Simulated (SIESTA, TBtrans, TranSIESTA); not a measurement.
# Transport through 2 layers of 2H-MoS2 between Mg(111) leads, the lead typed as fcc

A study of how the conductance of 2 layers of 2H-MoS2 between Mg(111) leads, the lead typed as fcc changes with the level of theory. The current runs along the third cell vector; the first and last atoms are layers of the leads.

Calculated with SIESTA 5.4.2, TranSIESTA 5.4.2 and TBtrans 5.4.2; PBE, numerical atomic orbitals (DZP), PseudoDojo norm-conserving files converted to PSML; other levels are named step by step, in the first sound run; inputs show where later runs differ.

## (1) Starting point

The cell holds 19 atoms: 13 Mg, 4 S and 2 Mo. Its edges and angles: a = 3.196 Å, b = 3.196 Å, c = 46.155 Å, α = 90.0°, β = 90.0°, γ = 60.0°. Regions: left electrode layer, 3 atoms (3 Mg); scattering region, 13 atoms (7 Mg, 4 S and 2 Mo); right electrode layer, 3 atoms (3 Mg). The structure's axis is c.

Coordinates:

```xyz
19
Lattice="3.1961 0.0000 0.0000 1.5981 2.7679 0.0000 0.0000 0.0000 46.1555" Properties=species:S:1:pos:R:3 pbc="T T T"
Mg    0.0000    0.0000    1.3048
Mg    1.5981    0.9226    3.9144
Mg    3.1961    1.8453    6.5241
Mg    0.0000    0.0000    9.1337
Mg    1.5981    0.9226   11.7433
Mg    3.1961    1.8453   14.3529
S     0.0000    0.0000   17.1529
Mo    1.5981    0.9226   18.7129
S     0.0000    0.0000   20.2729
S     1.5981    0.9226   23.2729
Mo    0.0000    0.0000   24.8329
S     1.5981    0.9226   26.3929
Mg    3.1961    1.8453   29.1929
Mg    0.0000    0.0000   31.8026
Mg    1.5981    0.9226   34.4122
Mg    3.1961    1.8453   37.0218
Mg    0.0000    0.0000   39.6314
Mg    1.5981    0.9226   42.2410
Mg    3.1961    1.8453   44.8507
```

## (2) Bulk run of the lead

First the electrode alone: a periodic run of one principal layer, saved for the self-energies. Its Fermi level is the reference for all that follows.

File ELEC.fdf:

```
SystemLabel ELEC
NumberOfAtoms 3
NumberOfSpecies 3
%block ChemicalSpeciesLabel
  1 12 Mg
  2 16 S
  3 42 Mo
%endblock ChemicalSpeciesLabel
LatticeConstant 1.0 Ang
%block LatticeVectors
  3.196123 0.000000 0.000000
  1.598061 2.767923 0.000000
  0.000000 0.000000 7.828870
%endblock LatticeVectors
AtomicCoordinatesFormat Ang
%block AtomicCoordinatesAndAtomicSpecies
  0.000000 0.000000 1.304812 1
  1.598061 0.922641 3.914435 1
  3.196123 1.845282 6.524058 1
%endblock AtomicCoordinatesAndAtomicSpecies
XC.Functional GGA
XC.Authors PBE
PAO.BasisSize DZP
PAO.EnergyShift 0.01 Ry
PAO.SplitNorm 0.15
Mesh.Cutoff 300 Ry
ElectronicTemperature 300 K
Spin non-polarized
MaxSCFIterations 200
SCF.MustConverge true
SCF.DM.Tolerance 0.0001
SCF.H.Tolerance 0.001 eV
SCF.Mixer.Method Pulay
SCF.Mixer.Weight 0.05
SCF.Mixer.History 10
WriteMullikenPop 1
%block kgrid.MonkhorstPack
  8 0 0 0.0
  0 8 0 0.0
  0 0 12 0.0
%endblock kgrid.MonkhorstPack
Diag.ParallelOverK true
TS.HS.Save true
TS.DE.Save true
```

Command:

```
> OMP_NUM_THREADS=1 mpirun -n 4 siesta ELEC.fdf > dzp.lead.out
```

Log:

```text
[set-up: chosen lines alone; mixer, timer, moment and ruler lines and repeats of a warning are left out throughout]
                           *  WELCOME TO SIESTA  *
reinit: Reading from file ELEC.fdf
reinit: System Label: ELEC
Semicore shell(s) with  8 electrons included in the valence for Mg
Semicore shell(s) with  8 electrons included in the valence for Mo
%block PAO.Basis                 # Define Basis set
# WARNING: This information might be incomplete!
Mg                    4                    # Species label, number of l-shells
 n=2   0   1                         # n, l, Nzeta
   2.332
   1.000
 n=3   0   2                         # n, l, Nzeta
   7.124      5.248
   1.000      1.000
 n=2   1   1                         # n, l, Nzeta
   2.593
   1.000
 n=3   1   1                         # n, l, Nzeta
   7.124
   1.000
S                     2                    # Species label, number of l-shells
 n=3   0   2                         # n, l, Nzeta
   4.449      3.085
   1.000      1.000
 n=3   1   2 P   1                   # n, l, Nzeta, Polarization, NzetaPol
   5.501      3.851
   1.000      1.000
Mo                    5                    # Species label, number of l-shells
 n=4   0   1                         # n, l, Nzeta
   2.931
   1.000
 n=5   0   2                         # n, l, Nzeta
   7.780      5.825
   1.000      1.000
 n=4   1   1                         # n, l, Nzeta
   3.346
   1.000
 n=5   1   1                         # n, l, Nzeta
   7.780
   1.000
 n=4   2   2                         # n, l, Nzeta
   5.681      3.889
   1.000      1.000
%endblock PAO.Basis
siesta: System type = bulk
initatomlists: Number of atoms, orbitals, and projectors:      3    27    24
redata: Spin configuration                          = none
redata: Mesh Cutoff                                 =   300.0000 Ry
redata: Max. number of SCF Iter                     =      200
Total number of electrons:    30.000000
siesta: k-grid: Number of k-points = 424
Attempting to read DM from file... Failed...
InitMesh: MESH = 30 x 30 x 90 = 81000
InitMesh: Mesh cutoff (required, used) =   300.000   324.666 Ry
[...]
iscf     Eharris(eV)        E_KS(eV)     FreeEng(eV)     dDmax    Ef(eV) dHmax(eV)
   scf:    1    -4841.154979    -4846.038164    -4846.042150  0.491856 -2.916731  3.180154
   scf:    2    -4846.053482    -4846.045835    -4846.049835  0.002973 -2.923385  3.002018
   scf:    3    -4846.161236    -4846.106802    -4846.110531  0.049777 -3.028990  0.014693
   scf:    4    -4846.106624    -4846.106718    -4846.110429  0.001642 -3.035502  0.118343
   scf:    5    -4846.106872    -4846.106800    -4846.110534  0.002481 -3.034002  0.002586
   scf:    6    -4846.106800    -4846.106800    -4846.110534  0.000021 -3.033987  0.001605
   scf:    7    -4846.106800    -4846.106800    -4846.110534  0.000001 -3.033989  0.001673
mix: Pulay -- inversion failed, > SVD [rank/size] 2 / 6
   scf:    8    -4846.106799    -4846.106800    -4846.110534  0.000036 -3.033968  0.000017
SCF Convergence by DM+H criterion
max |DM_out - DM_in|         :     0.0000361522
max |H_out - H_in|      (eV) :     0.0000167182
SCF cycle converged after 8 iterations
[...]
siesta: E_KS(eV) =            -4846.1068
[...]
Max    0.000007    constrained
[...]
siesta: Final energy (eV):
siesta:  Band Struct. =   -1344.603139
siesta:       Kinetic =    2759.998585
siesta:       Hartree =    1765.271201
siesta:         Edftu =       0.000000
siesta:       Eso     =       0.000000
siesta:    Ext. field =       0.000000
siesta:         Exch. =    -609.108458
siesta:         Corr. =     -35.947051
siesta:     Bulk bias =       0.000000
siesta:   Exch.-corr. =    -645.055509
siesta:  Ion-electron =   -6797.499310
siesta:       Ion-ion =   -1928.821766
siesta:       Ekinion =       0.000000
siesta: D3 dispersion =       0.000000
siesta:         Total =   -4846.106800
siesta:         Fermi =      -3.033968
[...]
WARNING: BASIS_ENTHALPY and BASIS_HARRIS_ENTHALPY files are deprecated. They will be removed in future releases.
[...]
Mulliken Atomic Populations:
Atom #   charge [q] valence [e]  Species
     1     0.000000   10.000000  Mg
     2    -0.000000   10.000000  Mg
     3     0.000000   10.000000  Mg
--------------------
 Total    -0.000000
[...]
Job completed
Job completed
```

Run time: 3.4 s. Hardware: 4 MPI ranks of Arm Neoverse V1, shared host; peak memory 0.65 GiB.

Numbers from this step:

```yaml
free_energy: -4846.1105 eV
fermi_energy: -3.034 eV
orbitals: 27
largest_coupling_past_the_next_principal_layer: 0 eV
```

SIESTA lists orbital radii in bohr. The longest on the lead's atoms, 7.12 bohr, is 3.77 Å, so two such orbitals overlap up to 7.54 Å; the nearest atoms of layers two apart are 10.60 Å apart. The projectors of the pseudopotentials let the Hamiltonian reach a little farther than the overlap.

The open system couples each principal layer to its neighbours alone. The stored Hamiltonian has no element past the next layer.

(Continued in part 2 of 5.)

[Logs are printed without paths, hosts, clocks, repeated set-up lines and the standing remarks that a program may print on its own settings, such as how far it seeks lower states.]

[Hosts, paths, dates, database ids (printed as entryN), source tags and the programs' standing remarks are cut or masked in the printed files.]

[The hand estimate by Mott's formula is printed only where it lies within 25 % of the full integral.]
